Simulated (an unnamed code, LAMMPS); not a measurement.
# Amorphous 73P2O5-20PbO-7Al2O3 (mol %) (88 atoms) in motion, part 2 of 3

How do the atoms of amorphous 73P2O5-20PbO-7Al2O3 (mol %) (88 atoms) move, and what local order do they keep?

unnamed code; Kohn-Sham DFT, LDA, PAW (set soft_2), plane waves.

The cell: 22 P, 3 Pb, 2 Al and 61 O. The quench rate of 10 K/ps is orders of magnitude faster than experiment. The starting topology of bonds comes from the classical model. Sampling is at Γ alone, for a cell whose shortest periodic width is 11 Å. No spin–orbit coupling is included.

So far. Step 3 (Single point at the start): The r.m.s. force component of 1.4 eV/Å sets the starting point.

## (4) Dynamics at 900 K

A Langevin thermostat couples each atom to a heat bath, at the price of damped dynamics. The time step is 1.0 fs.

The input, input.yaml:

```yaml
crystal:
  lattice:
    - [10.77554, 0.0, 0.0]
    - [0.0, 10.77554, 0.0]
    - [0.0, 0.0, 10.77554]
  atoms:
    [... the 88 atom lines of step 3 ...]
kpoints:
  mp_grid: { grid: [1, 1, 1] }
hamiltonian:
  xc: lda
scf:
  occupations: { method: fermi_dirac, width: 0.025 }
output:
  forces: true
md:
  timestep: 1.0
  n_steps: 182
  ensemble: nvt_langevin
  temperature: 900
  initial_velocities: maxwell_boltzmann
  seed: 2083
```

Command:

```console
dft run input.yaml --threads 4 --pin off --max-ram 8192MiB --backend cpu --events-out ev --progress --plain --runs-dir out
```

Numbers of over 12 decimals in the logs are rounded to 6 here.

Output:

```text
Warning: md: disabling space-group detection — thermal motion breaks the input geometry's symmetry, so no spatial operation reduces the k-mesh or symmetrises the density; time reversal is kept, so that k and −k are solved as one point where they differ and the mesh holds both, and exact exchange and, on two spinor components, a DFT+U term hold to it where the run has them: [...]
[...]
Crystal: 88 atoms, lattice volume = 1251.172 Å³
Basis set: ecut = 420 eV, 24405 PW (Γ)
Bands: 350, of which v1, the nominal top of the filled ones, is band 262 counted from 1 (261 counted from 0)
Symmetry: 1 space group operations
k-points: 1
[...]
SCF iter   1: F=—  HF=-85690.242348 eV  |F-HF|=—  |Δ(HF+E_count)|=         —  Δρ=1.26e-2  dr2=1.91e0  ethr=1.77e-3  ⟨swp⟩=7.0  Hψ=1838  notcnv=0  defer=66
[...]
SCF iter  11: F=-85689.650517 eV  HF=-85689.650517 eV  |F-HF|=2.20e-8  |Δ(HF+E_count)|=   8.18e-8  Δρ=1.96e-6  dr2=4.11e-8  ethr=1.68e-11  ⟨swp⟩=5.0  Hψ=1136  notcnv=0
SCF 1 converged in 11 iterations: F = -85689.650517 eV  dr2 = 4.11e-8
[...]
md step     0: t =     0.00 fs  T =   889.8 K  F+E_penalty+E_count = -85689.65051657 eV  E_kin = 10.121058 eV  (11 SCF iters)
[... from here on, the SCF cycles and remarks between the steps are left out ...]
md step     1: t =     1.00 fs  T =   881.3 K  F+E_penalty+E_count = -85689.45444850 eV  E_kin = 10.025023 eV  (9 SCF iters)
md step     2: t =     2.00 fs  T =   839.5 K  F+E_penalty+E_count = -85689.23378383 eV  E_kin = 9.549703 eV  (9 SCF iters)
md step     3: t =     3.00 fs  T =   832.6 K  F+E_penalty+E_count = -85688.99888140 eV  E_kin = 9.470461 eV  (9 SCF iters)
md step     4: t =     4.00 fs  T =   802.4 K  F+E_penalty+E_count = -85688.76347492 eV  E_kin = 9.127042 eV  (9 SCF iters)
md step     5: t =     5.00 fs  T =   814.0 K  F+E_penalty+E_count = -85688.53388993 eV  E_kin = 9.259717 eV  (7 SCF iters)
md step     6: t =     6.00 fs  T =   791.7 K  F+E_penalty+E_count = -85688.31135420 eV  E_kin = 9.005885 eV  (7 SCF iters)
md step     7: t =     7.00 fs  T =   784.1 K  F+E_penalty+E_count = -85688.13518225 eV  E_kin = 8.919516 eV  (7 SCF iters)
md step     8: t =     8.00 fs  T =   771.6 K  F+E_penalty+E_count = -85688.04859526 eV  E_kin = 8.776833 eV  (7 SCF iters)
md step     9: t =     9.00 fs  T =   783.4 K  F+E_penalty+E_count = -85688.03539046 eV  E_kin = 8.911228 eV  (7 SCF iters)
md step    10: t =    10.00 fs  T =   778.8 K  F+E_penalty+E_count = -85688.07144763 eV  E_kin = 8.859136 eV  (9 SCF iters)
md step    11: t =    11.00 fs  T =   760.0 K  F+E_penalty+E_count = -85688.14174402 eV  E_kin = 8.644403 eV  (7 SCF iters)
md step    12: t =    12.00 fs  T =   753.5 K  F+E_penalty+E_count = -85688.23890118 eV  E_kin = 8.571046 eV  (7 SCF iters)
md step    13: t =    13.00 fs  T =   780.0 K  F+E_penalty+E_count = -85688.37150170 eV  E_kin = 8.871996 eV  (7 SCF iters)
md step    14: t =    14.00 fs  T =   790.5 K  F+E_penalty+E_count = -85688.52867379 eV  E_kin = 8.991781 eV  (7 SCF iters)
md step    15: t =    15.00 fs  T =   820.4 K  F+E_penalty+E_count = -85688.67752036 eV  E_kin = 9.332328 eV  (7 SCF iters)
md step    16: t =    16.00 fs  T =   832.7 K  F+E_penalty+E_count = -85688.76854655 eV  E_kin = 9.471790 eV  (7 SCF iters)
md step    17: t =    17.00 fs  T =   838.5 K  F+E_penalty+E_count = -85688.77458392 eV  E_kin = 9.537774 eV  (7 SCF iters)
md step    18: t =    18.00 fs  T =   865.3 K  F+E_penalty+E_count = -85688.68597387 eV  E_kin = 9.842513 eV  (7 SCF iters)
md step    19: t =    19.00 fs  T =   832.9 K  F+E_penalty+E_count = -85688.49802079 eV  E_kin = 9.474489 eV  (7 SCF iters)
md step    20: t =    20.00 fs  T =   808.6 K  F+E_penalty+E_count = -85688.20936772 eV  E_kin = 9.197813 eV  (9 SCF iters)
md step    21: t =    21.00 fs  T =   761.3 K  F+E_penalty+E_count = -85687.87188174 eV  E_kin = 8.660238 eV  (7 SCF iters)
md step    22: t =    22.00 fs  T =   740.0 K  F+E_penalty+E_count = -85687.57546055 eV  E_kin = 8.417569 eV  (7 SCF iters)
md step    23: t =    23.00 fs  T =   714.9 K  F+E_penalty+E_count = -85687.34154389 eV  E_kin = 8.131916 eV  (7 SCF iters)
[...]
md step   175: t =   175.00 fs  T =   922.1 K  F+E_penalty+E_count = -85689.20594187 eV  E_kin = 10.488965 eV  (7 SCF iters)
md step   176: t =   176.00 fs  T =   923.6 K  F+E_penalty+E_count = -85689.03645754 eV  E_kin = 10.505500 eV  (7 SCF iters)
md step   177: t =   177.00 fs  T =   911.0 K  F+E_penalty+E_count = -85688.92367637 eV  E_kin = 10.362565 eV  (7 SCF iters)
md step   178: t =   178.00 fs  T =   910.4 K  F+E_penalty+E_count = -85688.88634628 eV  E_kin = 10.356234 eV  (7 SCF iters)
md step   179: t =   179.00 fs  T =   900.0 K  F+E_penalty+E_count = -85688.94880075 eV  E_kin = 10.237658 eV  (7 SCF iters)
md step   180: t =   180.00 fs  T =   944.1 K  F+E_penalty+E_count = -85689.11604677 eV  E_kin = 10.738712 eV  (9 SCF iters)
md step   181: t =   181.00 fs  T =   962.4 K  F+E_penalty+E_count = -85689.33100232 eV  E_kin = 10.947092 eV  (7 SCF iters)
md step   182: t =   182.00 fs  T =   984.1 K  F+E_penalty+E_count = -85689.53315304 eV  E_kin = 11.194045 eV  (9 SCF iters)
SCF converged after 9 iterations
Free energy (F): -85689.533153 eV
[...]
Internal energy: -85689.533153 eV  (E = F + TS)
E sigma→0 (E₀):  -85689.533153 eV
Fermi energy:    4.584844 eV
[...]
--- Forces (eV/Å), atoms counted from 1 ---
  atom   1  P      0.48285307     3.47157502    -1.58399103
  atom   2  P     -2.25995435    -0.77325801     0.10656621
  atom   3  P     -0.27291696    -1.25547971     3.86636354
  atom   4  P      1.39124163     0.17594717    -0.68674287
  atom   5  P      1.98391399     1.96618231    -1.23508209
  atom   6  P     -2.46211923     1.04722241    -2.84283252
  atom   7  P      0.99470030     2.24837590    -2.08255745
  atom   8  P     -1.90197599    -3.29567658    -3.36485484
  atom   9  P      0.07440465     3.33545202    -1.62847967
  atom  10  P      4.38420607    -0.81278180     0.34019954
  atom  11  P      2.04170516    -1.72164952    -1.82203281
  atom  12  P     -3.30480125     0.24097825    -2.40137984
  atom  13  P      2.11856675     1.00175813    -0.82591366
  atom  14  P     -4.36426013    -0.17859190    -1.24469185
[...]
atom  87  O     -1.31417621    -0.08682204     0.91732341
  atom  88  O     -3.49893822     0.22669920     1.40852150
  max |Σ_I F_I| component: 5.36e-5 eV/Å
--- MD trajectory: 182 steps, t = 0.0 → 182.0 fs ---
  final state: T = 984.1 K   F+E_penalty+E_count = -85689.53315304 eV   E_kin = 11.194045 eV
```

It took 24 min on 4 threads of Arm Neoverse V2, shared host; peak memory 1.5 GiB; 1.6 h of CPU time.

The program notes that it switched symmetry off.

The trajectory, sampled:

| time (fs) | T (K) | potential (meV/atom) |
| --- | --- | --- |
| 0.0 | 890 | 0.0 |
| 12.0 | 754 | 16.0 |
| 24.0 | 701 | 28.3 |
| 36.0 | 712 | 34.2 |
| 49.0 | 905 | 12.2 |
| 61.0 | 881 | 5.2 |
| 73.0 | 906 | 1.4 |
| 85.0 | 918 | 3.6 |
| 97.0 | 841 | 12.0 |
| 109.0 | 908 | 1.6 |
| 121.0 | 773 | 21.7 |
| 133.0 | 935 | -2.5 |
| 146.0 | 893 | 1.4 |
| 158.0 | 931 | -3.2 |
| 170.0 | 960 | -8.2 |
| 182.0 | 984 | 1.3 |

Mean square displacement from the first frame to the last: P 0.15 Å², Pb 0.092 Å², Al 0.25 Å², O 0.41 Å².

The mean square displacement by time lag:

| time lag (fs) | Al (Å²) | O (Å²) | P (Å²) | Pb (Å²) |
| --- | --- | --- | --- | --- |
| 1.0 | 1.0e-4 | 1.3e-4 | 6.9e-5 | 8.5e-6 |
| 8.0 | 0.00625 | 0.00774 | 0.00396 | 5.3e-4 |
| 12.0 | 0.0131 | 0.0159 | 0.00797 | 0.00117 |
| 19.0 | 0.0275 | 0.0332 | 0.0157 | 0.00285 |
| 27.0 | 0.0422 | 0.0542 | 0.0243 | 0.00551 |
| 34.0 | 0.0518 | 0.0731 | 0.0314 | 0.00842 |
| 38.0 | 0.0566 | 0.0839 | 0.0352 | 0.0103 |
| 46.0 | 0.0673 | 0.104 | 0.0418 | 0.0145 |
| 53.0 | 0.0801 | 0.121 | 0.0473 | 0.0186 |
| 57.0 | 0.0893 | 0.131 | 0.0509 | 0.0211 |
| 64.0 | 0.107 | 0.149 | 0.0579 | 0.0255 |
| 72.0 | 0.129 | 0.170 | 0.0670 | 0.0309 |
| 79.0 | 0.145 | 0.189 | 0.0751 | 0.0358 |
| 83.0 | 0.154 | 0.200 | 0.0798 | 0.0387 |
| 91.0 | 0.169 | 0.221 | 0.0894 | 0.0446 |

Over the second half of 182 fs the temperature averages 888 K with swings of 65 K r.m.s. From first frame to last O has the largest mean square displacement, 0.41 Å² at the end; the farthest move is 1.24 Å. The run spans 0.18 ps, too short for its means to be equilibrium values.

## (5) Local order late in the run

The g(r) is a mean over the second half; what follows it is taken at the last frame.

Bonds before and after, by the cutoffs listed below:

| pair | bonds before | bonds after | mean before (Å) | mean after (Å) | spread before (Å) | spread after (Å) |
| --- | --- | --- | --- | --- | --- | --- |
| O-P | 90 | 89 | 1.559 | 1.568 | 0.053 | 0.103 |
| O-Al | 8 | 8 | 1.774 | 1.786 | 0.035 | 0.103 |

Density 3.10 g/cm³, 14.22 Å³ an atom.

Mean of 15 frames. g(r), total and by pair (bins of 0.2 Å):

| r (Å) | total | O-O | O-P | O-Pb | O-Al | P-P | P-Pb |
| --- | --- | --- | --- | --- | --- | --- | --- |
| 1.30 | 0.04 | 0.00 | 0.10 | 0.00 | 0.00 | 0.00 | 0.00 |
| 1.50 | 3.39 | 0.00 | 9.75 | 0.00 | 0.11 | 0.00 | 0.00 |
| 1.70 | 1.47 | 0.00 | 3.54 | 0.00 | 7.42 | 0.00 | 0.00 |
| 1.90 | 0.17 | 0.00 | 0.24 | 0.00 | 2.83 | 0.00 | 0.00 |
| 2.10 | 0.04 | 0.03 | 0.02 | 0.20 | 0.13 | 0.00 | 0.00 |
| 2.30 | 0.64 | 1.17 | 0.02 | 1.41 | 0.00 | 0.00 | 0.00 |
| 2.50 | 1.81 | 3.46 | 0.00 | 3.03 | 0.00 | 0.00 | 0.00 |
| 2.70 | 1.05 | 1.92 | 0.12 | 1.30 | 0.04 | 0.24 | 0.00 |
| 2.90 | 0.74 | 0.80 | 0.30 | 1.13 | 0.36 | 2.30 | 0.11 |
| 3.10 | 0.88 | 0.78 | 0.63 | 0.20 | 0.50 | 3.33 | 0.31 |
| 3.30 | 0.73 | 0.68 | 0.86 | 0.14 | 1.17 | 0.49 | 0.57 |
| 3.50 | 0.75 | 0.61 | 1.10 | 0.33 | 0.87 | 0.23 | 1.38 |
| 3.70 | 0.92 | 0.56 | 1.51 | 0.49 | 0.91 | 0.50 | 2.34 |
| 3.90 | 1.21 | 0.75 | 1.99 | 0.66 | 2.09 | 0.14 | 2.69 |
| 4.10 | 1.09 | 0.89 | 1.40 | 1.00 | 2.15 | 0.66 | 1.05 |
| 4.30 | 1.07 | 1.07 | 0.92 | 1.79 | 1.33 | 1.37 | 0.85 |
| 4.50 | 1.12 | 1.35 | 0.71 | 1.36 | 1.10 | 1.61 | 0.65 |
| 4.70 | 1.08 | 1.33 | 0.65 | 1.41 | 0.81 | 1.34 | 1.56 |
| 4.90 | 1.10 | 1.29 | 0.80 | 1.46 | 0.53 | 1.14 | 1.29 |
| 5.10 | 0.97 | 1.02 | 0.91 | 1.25 | 0.61 | 0.75 | 1.11 |
| 5.30 | 0.97 | 0.91 | 0.99 | 1.16 | 0.89 | 1.20 | 1.15 |

Bonds by pair of elements; cutoffs follow the first minimum of g(r), held within bounds set by covalent radii, and pairs that aren't listed don't count as bonded:

| pair A-B | cutoff (Å) | bonds | mean length (Å) | spread (Å) | shortest (Å) | B about A | A about B |
| --- | --- | --- | --- | --- | --- | --- | --- |
| O-P | 2.11 | 89 | 1.57 | 0.103 | 1.39 | 1.46 | 4.04 |
| O-Pb | 2.82 | 15 | 2.52 | 0.179 | 2.24 | 0.246 | 5 |
| O-Al | 2.38 | 8 | 1.79 | 0.103 | 1.67 | 0.131 | 4 |

The cutoff for O-Pb falls short of the minimum of g(r), so counts run low and odd coordinations can be artefacts.

How many atoms have how many bonded neighbours:

| element | mean | 1 | 2 | 3 | 4 | 5 | 6 |
| --- | --- | --- | --- | --- | --- | --- | --- |
| Al | 4 | 0 | 0 | 0 | 2 | 0 | 0 |
| O | 1.84 | 12 | 47 | 2 | 0 | 0 | 0 |
| P | 4.04 | 0 | 0 | 0 | 21 | 1 | 0 |
| Pb | 5 | 0 | 0 | 0 | 1 | 1 | 1 |

Bond angles (no mean is given where the spread exceeds 20°):

| angle | count | mean (°) | spread (°) |
| --- | --- | --- | --- |
| O-P-O | 136 | 109 | 10.9 |
| O-Pb-O | 31 | - | - |
| P-O-P | 28 | 142 | 16.2 |
| P-O-Pb | 15 | - | - |
| O-Al-O | 12 | 110 | 6.8 |

Oxygen atoms by the number of network formers (Si, P, Ge, B, Al, As, Ga) bound to them:

| network formers bound to O | O atoms | per cent |
| --- | --- | --- |
| 0 | 0 | 0 |
| 1 | 25 | 41 |
| 2 | 36 | 59 |

Network units: each former by its oxygen neighbours and how many of them bridge to another former:

| former | O neighbours | bridging O | atoms |
| --- | --- | --- | --- |
| P | 4 | 2 | 7 |
| P | 4 | 3 | 10 |
| P | 4 | 4 | 4 |
| P | 5 | 4 | 1 |
| Al | 4 | 4 | 2 |

Bond length by coordination (bonds to H left out):

| element | coordination | atoms | mean bond length (Å) |
| --- | --- | --- | --- |
| O | 1 | 12 | 1.45 |
| O | 2 | 47 | 1.72 |
| O | 3 | 2 | 2.07 |
| P | 4 | 21 | 1.56 |
| P | 5 | 1 | 1.65 |
| Pb | 4 | 1 | 2.39 |
| Pb | 5 | 1 | 2.57 |
| Pb | 6 | 1 | 2.56 |

Rings of the network by King's shortest-path rule, up to 12 atoms, one path for each pair of neighbours; H, halogens, alkali and alkaline-earth atoms are left out, and the last column divides by all other atoms, bonded or not:

| ring size (atoms) | rings | per network atom |
| --- | --- | --- |
| 4 | 1 | 0.011 |
| 6 | 3 | 0.034 |
| 8 | 4 | 0.045 |
| 10 | 7 | 0.08 |
| 12 | 9 | 0.102 |

First main peaks of g(r), for some of the pairs, lie near 2.5 Å (O-O), 1.5 Å (O-P), 2.5 Å (O-Pb), 1.8 Å (O-Al), 3.0 Å (P-P) and 3.9 Å (P-Pb). The O-P-O angle averages 109° with a spread of 11°. Counting bonds to P and Al alone, not to Pb, 59 % of the oxygens join two of these atoms and 41 % one. The commonest P unit has 4 oxygens, 3 of them shared with other formers (10 of 22 atoms). Rings of 12 atoms are the most common (38 % of those counted); sizes run from 4 to 12, where the search stops.

(Continued in part 3 of 3.)

[Logs are printed without paths, hosts, clocks, repeated set-up lines and the standing remarks that a program may print on its own settings, such as how far it seeks lower states.]

[Hosts, paths, dates, database ids (printed as entryN), source tags and the programs' standing remarks are cut or masked in the printed files.]
